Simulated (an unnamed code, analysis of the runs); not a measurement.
# Scatterers in a linear C chain, part 4 of 5

Wanted: T(E), conductance and thermopower of the chain with each of a few defects.

unnamed code; DFT LDA, plane waves, PAW; relaxation of a chain's period (the session's first sound run).

So far, conductance of the junction (G₀): step 4 (the open system, 16 atoms, spin none, defect one atom moved sideways, not …) 1.99; step 7 (transmission between the leads, 16 atoms, spin collinear, defect two C replaced …) 0.402.

## (8) Conductance and thermopower from T(E), 16 atoms

This step: Landauer integrals over the computed T(E), interpolated linearly between its energies (analysis of the runs above).

This step gave:

| Item | Value |
| --- | --- |
| conductance at 300 K, interpolated from T(E) | 0.4023 G₀ |
| thermopower at 300 K | -0.4630 μV/K |
| Lorenz number over L0 | 1.005 |
| spin polarisation of the transmission | 7.221 % |

T(E) held rigid; rough near sharp steps of T(E). Table of conductance at 300 K by shift of the leads' level:

| shift of the leads' level (eV) | conductance at 300 K (G₀) |
| --- | --- |
| -1.65 | 1.89 |
| -1.55 | 1.76 |
| -1.45 | 1.55 |
| -1.40 | 1.44 |
| -1.30 | 1.22 |
| -1.20 | 1.03 |
| -1.10 | 0.881 |
| -1.05 | 0.818 |
| -0.95 | 0.714 |
| -0.85 | 0.633 |
| -0.75 | 0.570 |
| -0.65 | 0.521 |
| -0.60 | 0.501 |
| -0.50 | 0.467 |
| -0.40 | 0.441 |
| -0.30 | 0.422 |
| -0.20 | 0.410 |
| -0.15 | 0.405 |
| -0.05 | 0.402 |
| 0.05 | 0.404 |
| 0.15 | 0.414 |
| 0.20 | 0.421 |
| 0.30 | 0.442 |
| 0.40 | 0.473 |
| 0.50 | 0.517 |
| 0.60 | 0.577 |
| 0.65 | 0.615 |
| 0.75 | 0.710 |
| 0.85 | 0.838 |
| 0.95 | 1.01 |
| 1.05 | 1.22 |
| 1.10 | 1.34 |
| 1.20 | 1.59 |
| 1.30 | 1.80 |
| 1.40 | 1.90 |
| 1.45 | 1.89 |
| 1.55 | 1.78 |
| 1.65 | 1.57 |

T(E) held rigid; rough near sharp steps of T(E). The thermopower at 300 K by shift of the leads' level:

shift of the leads' level (eV), thermopower at 300 K (μV/K) and a bar from the least value:
```
    -1.65        2.8 ###################
    -1.55        7.3 ########################
    -1.45       10.5 ############################
    -1.40       11.5 #############################
    -1.30       12.4 ##############################
    -1.20       12.1 ##############################
    -1.10       11.1 #############################
    -1.05       10.6 ############################
    -0.95        9.4 ###########################
    -0.85        8.2 #########################
    -0.75        7.1 ########################
    -0.65        6.1 #######################
    -0.60        5.6 ######################
    -0.50        4.7 #####################
    -0.40        3.7 ####################
    -0.30        2.7 ###################
    -0.20        1.7 ##################
    -0.15        1.2 #################
    -0.05        0.1 ################
     0.05       -1.1 ###############
     0.15       -2.3 #############
     0.20       -2.9 #############
     0.30       -4.3 ###########
     0.40       -5.7 #########
     0.50       -7.3 ########
     0.60       -8.9 ######
     0.65       -9.7 #####
     0.75      -11.4 ###
     0.85      -12.9 #
     0.95      -13.9 
     1.05      -14.0 
     1.10      -13.5 #
     1.20      -11.0 ###
     1.30       -6.6 ########
     1.40       -1.0 ###############
     1.45        1.8 ##################
     1.55        7.0 ########################
     1.65       11.0 ############################
```

The two levels move by half the bias each and T(E) is held rigid. The current from the zero-bias T(E) by bias:

| bias (V) | current from the zero-bias T(E) (μA) |
| --- | --- |
| 0.000 | 0 |
| 0.100 | 3.12 |
| 0.200 | 6.25 |
| 0.300 | 9.41 |
| 0.400 | 12.6 |
| 0.500 | 15.8 |
| 0.600 | 19.2 |
| 0.700 | 22.5 |
| 0.800 | 26.0 |
| 0.900 | 29.6 |
| 1.000 | 33.4 |
| 1.100 | 37.3 |
| 1.200 | 41.3 |
| 1.300 | 45.6 |
| 1.400 | 50.2 |
| 1.500 | 55.0 |
| 1.600 | 60.1 |
| 1.700 | 65.6 |
| 1.800 | 71.5 |
| 1.900 | 77.9 |
| 2.000 | 84.9 |

The thermopower is -0.463 μV/K. The Lorenz ratio is 1.00, where the Wiedemann-Franz law gives 1. Moving the level by up to 0.1 eV either way gives -1.7 to 0.66 μV/K.

## (9) Relaxing the junction, 17 atoms, spin none, defect S placed at the side, bridge site

This step: DFT LDA, plane waves, PAW; relaxation of a junction in a chain, ends held (unnamed code).

System of this step: linear C chain, S placed at the side, bridge site. The cell holds 17 atoms: 16 C and 1 S. Cell: a = 7.500 Å, b = 7.500 Å, c = 20.407 Å, α = 90.0°, β = 90.0°, γ = 90.0°. Regions: held atoms, 7 atoms (7 C); free atoms, 10 atoms (9 C and 1 S). Vacuum lies along a and b. The structure's axis is c.

10 atoms at the defect are free to relax, while 7 stay where the perfect chain has them, so that the ends still repeat as a lead.

input.yaml reads:

```yaml
crystal:
  lattice:
    - [7.5, 0.0, 0.0]
    - [0.0, 7.5, 0.0]
    - [0.0, 0.0, 20.4067574274]
  atoms:
    - { symbol: C, position: [0.5, 0.5, 0.0] }
    - { symbol: C, position: [0.5, 0.5, 0.0625] }
    - { symbol: C, position: [0.5, 0.5, 0.125] }
    - { symbol: C, position: [0.5, 0.5, 0.1875] }
    - { symbol: C, position: [0.5, 0.5, 0.25] }
    - { symbol: C, position: [0.5, 0.5, 0.3125] }
    - { symbol: C, position: [0.5, 0.5, 0.375] }
    - { symbol: C, position: [0.5, 0.5, 0.4375] }
    - { symbol: C, position: [0.5, 0.5, 0.5] }
    - { symbol: C, position: [0.5, 0.5, 0.5625] }
    - { symbol: C, position: [0.5, 0.5, 0.625] }
    - { symbol: C, position: [0.5, 0.5, 0.6875] }
    - { symbol: C, position: [0.5, 0.5, 0.75] }
    - { symbol: C, position: [0.5, 0.5, 0.8125] }
    - { symbol: C, position: [0.5, 0.5, 0.875] }
    - { symbol: C, position: [0.5, 0.5, 0.9375] }
    - { symbol: S, position: [0.5, 0.71428605, 0.534635586] }
kpoints:
  mp_grid: { grid: [1, 1, 3] }
scf:
  occupations: { method: fermi_dirac, width: 0.05 }
hamiltonian:
  xc: lda
relax:
  constraints: [{ sites: [0, 1, 2, 3, 13, 14, 15] }]
  f_tol: 0.03
  max_steps: 40
```

On the command line:

```sh
$ dft run input.yaml --threads 4 --pin off --max-ram 8192MiB --backend cpu --events-out ev --progress --plain --runs-dir out
```

Numbers of over 12 decimals in the logs are rounded to 6 here.

Log:

```text
[...]
Crystal: 17 atoms, lattice volume = 1147.880 Å³
Basis set: ecut = 420 eV, 22501 PW (Γ)
Bands: 52, of which v1, the nominal top of the filled ones, is band 35 counted from 1 (34 counted from 0)
Symmetry: 2 space group operations
[...]
k-points: 2 of 3 (time reversal used)
[...]
SCF iter   1: F=—  HF=-4735.569948 eV  |F-HF|=—  |Δ(HF+E_count)|=         —  Δρ=8.50e-3  dr2=4.15e0  ethr=1.77e-3  ⟨swp⟩=12.0  Hψ=685  notcnv=0  defer=12
[...]
SCF iter   9: F=-4735.210917 eV  HF=-4735.210917 eV  |F-HF|=7.48e-7  |Δ(HF+E_count)|=   4.83e-6  Δρ=1.12e-5  dr2=3.79e-6  ethr=3.21e-8  ⟨swp⟩=4.0  Hψ=302  notcnv=0
SCF 1 converged in 9 iterations: F = -4735.210917 eV  dr2 = 3.79e-6
[...]
relax step   1: F+E_penalty+E_count = -4735.21091650 eV  Δ(F+E_penalty+E_count) = +0.000e0 eV  max|allowed force component| = 4.946e0 eV/Å  Δτ_max = 0.0000 Å  (9 SCF iters, dr2 threshold 2.25e-5 eV, accepted)
[...]
SCF iter   7: F=-4735.891824 eV  HF=-4735.891853 eV  |F-HF|=2.95e-5  |Δ(HF+E_count)|=   3.75e-6  Δρ=4.21e-5  dr2=3.45e-5  ethr=6.61e-8  ⟨swp⟩=5.0  Hψ=315  notcnv=0
SCF 2 converged in 7 iterations: F = -4735.891824 eV  dr2 = 3.45e-5
[...]
relax step   2: F+E_penalty+E_count = -4735.89182369 eV  Δ(F+E_penalty+E_count) = -6.809e-1 eV  max|allowed force component| = 2.561e0 eV/Å  Δτ_max = 0.1918 Å  (7 SCF iters, dr2 threshold 1.00e-4 eV, accepted)
[...]
SCF iter   6: F=-4736.360111 eV  HF=-4736.360117 eV  |F-HF|=6.45e-6  |Δ(HF+E_count)|=   7.07e-5  Δρ=4.04e-5  dr2=1.58e-5  ethr=1.43e-7  ⟨swp⟩=3.0  Hψ=421  notcnv=0
SCF 3 converged in 6 iterations: F = -4736.360111 eV  dr2 = 1.58e-5
[...]
relax step   3: F+E_penalty+E_count = -4736.36011054 eV  Δ(F+E_penalty+E_count) = -4.683e-1 eV  max|allowed force component| = 1.238e0 eV/Å  Δτ_max = 0.1938 Å  (6 SCF iters, dr2 threshold 1.00e-4 eV, accepted)
[...]
relax step   4: F+E_penalty+E_count = -4736.60196603 eV  Δ(F+E_penalty+E_count) = -2.419e-1 eV  max|allowed force component| = 7.826e-1 eV/Å  Δτ_max = 0.2000 Å  (6 SCF iters, dr2 threshold 1.00e-4 eV, accepted)
[...]
relax step   5: F+E_penalty+E_count = -4736.68818984 eV  Δ(F+E_penalty+E_count) = -8.622e-2 eV  max|allowed force component| = 6.265e-1 eV/Å  Δτ_max = 0.2000 Å  (9 SCF iters, dr2 threshold 1.00e-4 eV, accepted)
[...]
relax step   6: F+E_penalty+E_count = -4736.70548407 eV  Δ(F+E_penalty+E_count) = -1.729e-2 eV  max|allowed force component| = 2.124e-1 eV/Å  Δτ_max = 0.1220 Å  (7 SCF iters, dr2 threshold 1.00e-4 eV, accepted)
[...]
relax step   7: F+E_penalty+E_count = -4736.70793527 eV  Δ(F+E_penalty+E_count) = -2.451e-3 eV  max|allowed force component| = 4.210e-2 eV/Å  Δτ_max = 0.0427 Å  (8 SCF iters, dr2 threshold 5.19e-6 eV, accepted)
SCF iter   1: F=—  HF=-4736.728030 eV  |F-HF|=—  |Δ(HF+E_count)|=         —  Δρ=2.75e-3  dr2=5.01e-2  ethr=7.49e-4  ⟨swp⟩=4.0  Hψ=264  notcnv=0  defer=19
[...]
SCF iter  10: F=-4736.708443 eV  HF=-4736.708443 eV  |F-HF|=2.94e-9  |Δ(HF+E_count)|=   6.51e-8  Δρ=2.62e-6  dr2=4.42e-8  ethr=1.43e-10  ⟨swp⟩=5.0  Hψ=349  notcnv=0
SCF 8 converged in 10 iterations: F = -4736.708443 eV  dr2 = 4.42e-8
relax step   8: F+E_penalty+E_count = -4736.70844315 eV  Δ(F+E_penalty+E_count) = -5.079e-4 eV  max|allowed force component| = 2.303e-2 eV/Å  Δτ_max = 0.0399 Å  (10 SCF iters, accepted)
SCF converged after 10 iterations
Free energy (F): -4736.708443 eV
[...]
Internal energy: -4736.700904 eV  (E = F + TS)
E sigma→0 (E₀):  -4736.704674 eV
Entropy (-TS):   -0.007539 eV (-0.443 meV/atom)
Fermi energy:    -3.691219 eV
[...]
--- Forces (eV/Å), atoms counted from 1 ---
  atom   1  C      0.00000000     0.00497185     0.48634342
  atom   2  C      0.00000000    -0.00809725    -0.51882319
  atom   3  C      0.00000000    -0.02459816     0.63089386
  atom   4  C      0.00000000     0.02730812     0.13263762
  atom   5  C      0.00000000     0.00003953     0.01119975
  atom   6  C      0.00000000    -0.00095485    -0.00068347
  atom   7  C      0.00000000    -0.00464808    -0.01559653
  atom   8  C      0.00000000     0.00732755     0.00652542
  atom   9  C      0.00000000     0.00339561     0.01455310
  atom  10  C      0.00000000     0.00405636    -0.02302551
  atom  11  C      0.00000000     0.00134530     0.00419144
  atom  12  C      0.00000000    -0.00784342     0.01601957
  atom  13  C      0.00000000     0.00338886     0.00014343
  atom  14  C      0.00000000     0.09078339    -0.84134647
  atom  15  C      0.00000000    -0.07783029     0.60774905
  atom  16  C      0.00000000    -0.01079171    -0.51031012
  atom  17  S      0.00000000    -0.00834569    -0.00055683
  max |Σ_I F_I| component: 4.93e-4 eV/Å
--- Relaxed structure (8 steps of the walk, 8 accepted, 0 SCFs on fresh bases) ---
  F+E_penalty+E_count = -4736.70844315 eV   max|allowed force component| = 2.303e-2 eV/Å
  atoms:
    - { symbol: C, position: [0.5, 0.5, 0.0] }
    - { symbol: C, position: [0.5, 0.5, 0.0625] }
    - { symbol: C, position: [0.5, 0.5, 0.125] }
    - { symbol: C, position: [0.5, 0.5, 0.187500] }
    - { symbol: C, position: [0.5, 0.504253, 0.250609] }
    - { symbol: C, position: [0.5, 0.512376, 0.312984] }
    - { symbol: C, position: [0.5, 0.530466, 0.375992] }
    - { symbol: C, position: [0.5, 0.553816, 0.437554] }
    - { symbol: C, position: [0.5, 0.616384, 0.497814] }
    - { symbol: C, position: [0.5, 0.615163, 0.565592] }
    - { symbol: C, position: [0.5, 0.550938, 0.625576] }
    - { symbol: C, position: [0.5, 0.526148, 0.687098] }
    - { symbol: C, position: [0.5, 0.507402, 0.750035] }
    - { symbol: C, position: [0.5, 0.5, 0.812500] }
    - { symbol: C, position: [0.5, 0.5, 0.875] }
    - { symbol: C, position: [0.5, 0.5, 0.9375] }
    - { symbol: S, position: [0.5, 0.837992, 0.532109] }
```

Wall time 20 s (4 threads of Intel Xeon Platinum 8488C (Sapphire Rapids), shared host); peak memory 0.93 GiB; 72 s of CPU time.

The steps of the relaxation:

| step | energy less that of the first step (eV) | largest force component (eV/Å) |
| --- | --- | --- |
| 1 | 0.0000 | 4.9462 |
| 2 | -0.6809 | 2.5609 |
| 3 | -1.1492 | 1.2376 |
| 4 | -1.3910 | 0.7826 |
| 5 | -1.4773 | 0.6265 |
| 6 | -1.4946 | 0.2124 |
| 7 | -1.4970 | 0.0421 |
| 8 | -1.4975 | 0.0230 |

Forces are held to the 2 operations that the run works with; a distortion that breaks them can't arise in this run.

The atoms that moved most (Å):

| atom | dx | dy | dz | length |
| --- | --- | --- | --- | --- |
| S17 | 0.000 | 0.928 | -0.052 | 0.929 |
| C9 | 0.000 | 0.873 | -0.045 | 0.874 |
| C10 | 0.000 | 0.864 | 0.063 | 0.866 |
| C8 | 0.000 | 0.404 | 0.001 | 0.404 |
| C11 | 0.000 | 0.382 | 0.012 | 0.382 |
| C7 | 0.000 | 0.228 | 0.020 | 0.229 |
| C12 | 0.000 | 0.196 | -0.008 | 0.196 |
| C6 | 0.000 | 0.093 | 0.010 | 0.093 |

Numbers from this step:

```yaml
energy_at_zero_smearing: -4736.7047 eV
```

The largest force component on a free atom ends at 0.023 eV/Å, under the limit of 0.03. S ends nearest to C at 1.80 Å and C at 1.81 Å. 2 atoms of the wire itself, hydrogen apart, moved by over 0.45 Å, up to 0.87 Å.

## (10) Transmission, 17 atoms, spin none, defect S placed at the side, bridge site

This step: DFT LDA, plane waves, PAW; transmission of a junction in a chain (unnamed code).

The transmission is computed for this geometry, without spin, unlike the transmission run before.

input.yaml reads:

```yaml
crystal:
  lattice:
    - [7.5, 0.0, 0.0]
    - [0.0, 7.5, 0.0]
    - [0.0, 0.0, 20.4067574274]
  atoms:
    - { symbol: C, position: [0.5, 0.5, 0.0] }
    - { symbol: C, position: [0.5, 0.5, 0.0625] }
    - { symbol: C, position: [0.5, 0.5, 0.125] }
    - { symbol: C, position: [0.5, 0.5, 0.1875] }
    - { symbol: C, position: [0.5, 0.504253434, 0.250609155] }
    - { symbol: C, position: [0.5, 0.5123755771, 0.3129838911] }
    - { symbol: C, position: [0.5, 0.5304660974, 0.3759920557] }
    - { symbol: C, position: [0.5, 0.5538162819, 0.4375539225] }
    - { symbol: C, position: [0.5, 0.6163842848, 0.4978140087] }
    - { symbol: C, position: [0.5, 0.6151626483, 0.5655921674] }
    - { symbol: C, position: [0.5, 0.5509384338, 0.6255756715] }
    - { symbol: C, position: [0.5, 0.5261479697, 0.6870980187] }
    - { symbol: C, position: [0.5, 0.5074024236, 0.7500350916] }
    - { symbol: C, position: [0.5, 0.5, 0.8125] }
    - { symbol: C, position: [0.5, 0.5, 0.875] }
    - { symbol: C, position: [0.5, 0.5, 0.9375] }
    - { symbol: S, position: [0.5, 0.837992209, 0.5321090992] }
kpoints:
  mp_grid: { grid: [1, 1, 6] }
scf:
  occupations: { method: fermi_dirac, width: 0.05 }
hamiltonian:
  xc: lda
output:
  transmission:
    e_range: [-2, 2]
    de: 0.035
    kmesh: [1, 1]
    reduced_basis: true
    leads: [[15, 0]]
  dos: { projected: true, e_range: [-4, 3] }
  write_potential: true
  write_density: true
  volumetric_format: npy
```

Log:

```text
[...]
Crystal: 17 atoms, lattice volume = 1147.880 Å³
Basis set: ecut = 420 eV, 22501 PW (Γ)
Bands: 52, of which v1, the nominal top of the filled ones, is band 35 counted from 1 (34 counted from 0)
Symmetry: 2 space group operations
[...]
k-points: 4 of 6 (time reversal used)
[...]
SCF iter   1: F=—  HF=-4736.812391 eV  |F-HF|=—  |Δ(HF+E_count)|=         —  Δρ=6.07e-3  dr2=9.30e-1  ethr=1.77e-3  ⟨swp⟩=12.5  Hψ=1403  notcnv=0  defer=15
[...]
SCF iter   9: F=-4736.722635 eV  HF=-4736.722635 eV  |F-HF|=4.84e-8  |Δ(HF+E_count)|=   3.60e-7  Δρ=1.60e-6  dr2=1.93e-8  ethr=1.43e-10  ⟨swp⟩=22.8  Hψ=1172  notcnv=0
SCF 1 converged in 9 iterations: F = -4736.722635 eV  dr2 = 1.93e-8
[...]
transmission: 26 of 156 steps passed
transmission: 52 of 156 steps passed
[...]
transmission: 156 of 156 steps passed
[...]
SCF converged after 9 iterations
Free energy (F): -4736.722635 eV
[...]
Internal energy: -4736.718790 eV  (E = F + TS)
E sigma→0 (E₀):  -4736.720713 eV
Entropy (-TS):   -0.003845 eV (-0.226 meV/atom)
Fermi energy:    -3.689294 eV
[...]
--- Band table (eV) ---
  k-point 0: bands = [... 31 lower, -5.5987, -4.8329, -4.3089, -3.8834, -3.4978, -3.2967, -1.6504, -1.2162, ... 13 higher]
  k-point 1: bands = [... 31 lower, -5.5671, -4.8726, -4.3594, -4.0312, -3.2808, -3.2303, -1.7743, -1.5584, ... 13 higher]
  k-point 2: bands = [... 31 lower, -5.5023, -4.9842, -4.4549, -4.1864, -3.0937, -2.9124, -2.0032, -1.9768, ... 13 higher]
  k-point 3: bands = [... 31 lower, -5.4683, -5.0695, -4.5017, -4.2380, -3.0188, -2.6061, -2.3326, -2.0739, ... 13 higher]
--- Transmission ---
  basis      : 497 plane waves across, 26 finite elements along
  points     : 1, standing for a mesh of 1 x 1
  unconverged: the k-mesh may be too coarse, since an axis without vacuum has one point: set a kmesh with more there, and mesh_tolerance
[...]
filled         : 50.1 meV over the level at which it is neutral
    channels       : 2.000000e0 a spin
[...]
junction   : crystal 0 to crystal 0, 0.11 to 19.24 Å
    transmission   : 7.821903e-1 a spin
[...]
conductance    : 1.0795e14 S/m² at 300 K (1.0799e14 on every other energy)
[...]
resistance     : 5.6337e-3 Ω µm² beyond half of each lead's own
```

Elapsed: 23 s, on 4 threads; peak memory 1.3 GiB; 75 s of CPU time.

Numbers from this step:

| Item | Value |
| --- | --- |
| energy at zero smearing | -4736.7207 eV |
| transmission at the energy nearest the Fermi level, one spin | 0.7822 |
| step of the lead's Hamiltonian | 6.9 meV |
| conductance of the junction | 0.7837 G₀ |

The transmission, one spin by energy, zero at the Fermi level:

| energy (eV) | transmission, one spin |
| --- | --- |
| -2.00 | 0.562 |
| -1.90 | 0.528 |
| -1.79 | 0.490 |
| -1.69 | 0.447 |
| -1.58 | 0.400 |
| -1.48 | 0.346 |
| -1.37 | 0.288 |
| -1.23 | 0.204 |
| -1.12 | 0.143 |
| -1.02 | 0.0908 |
| -0.92 | 0.0611 |
| -0.81 | 0.0672 |
| -0.70 | 0.117 |
| -0.60 | 0.208 |
| -0.49 | 0.324 |
| -0.39 | 0.446 |
| -0.28 | 0.560 |
| -0.18 | 0.658 |
| -0.07 | 0.738 |
| -0.01 | 0.782 |
| 0.07 | 0.820 |
| 0.17 | 0.867 |
| 0.28 | 0.904 |
| 0.38 | 0.934 |
| 0.48 | 0.959 |
| 0.59 | 0.979 |
| 0.69 | 0.997 |
| 0.80 | 1.01 |
| 0.91 | 1.03 |
| 1.01 | 1.04 |
| 1.11 | 1.05 |
| 1.22 | 1.06 |
| 1.36 | 1.08 |
| 1.47 | 1.10 |
| 1.57 | 1.11 |
| 1.68 | 1.13 |
| 1.78 | 1.14 |
| 1.89 | 1.16 |
| 1.99 | 1.18 |

The open channels of the lead, one spin stays at 2 for energy from -2 to 1.99 eV.

Projected DOS an atom over height of the atomic layer and energy from the Fermi level.  broadened by a Gaussian of 0.15 eV, since few k-points sample the long cell.

Ten even steps from '_' (0.02 states/eV) to '@' (1.12 states/eV), each cell a mean:
```
__________________________________
__________________________________
..................................
::::::--..--..--..==..==..--..--::
::::::::..::..--..++..--..--..::::
__________________..______________
________________..::..____________
............::..::@@::..::........
::::::--..==..==..@@..==..==..--::
......::__--__--__==__--__--__::..
....__::__::__::__@@__::__::__::__
....__::__::__....++..::__::__::__
....::__::__..::__::__::..__::__::
::::++__++..::++__**__==::..++__++
....--__--....--__==__--....--__--
____::__....__::__..__::__....__::
::::__::::__--::__::__::--__::::__
++==__++==__**--__++__--**__==++__
::::__::::__::::__..__::::__::::__
......::....::..__..__..::....::::
....**==__==**....==..::##==__==**
....==--__::==::..::..::++::__--==
```
Columns: height of the atomic layer (Å) from 0 to 19.1 (not evenly spaced); rows upwards: energy from the Fermi level (eV) from -3.98 to 1.47.

The conductance is 0.784 G₀, with 2 channels a spin open in the lead. The lead's Hamiltonian steps by 6.9 meV, which the program lets pass, though it counts in the error estimate.

(Continued in part 5 of 5.)

[Logs are printed without paths, hosts, clocks, repeated set-up lines and the standing remarks that a program may print on its own settings, such as how far it seeks lower states.]

[Hosts, paths, dates, database ids (printed as entryN), source tags and the programs' standing remarks are cut or masked in the printed files.]
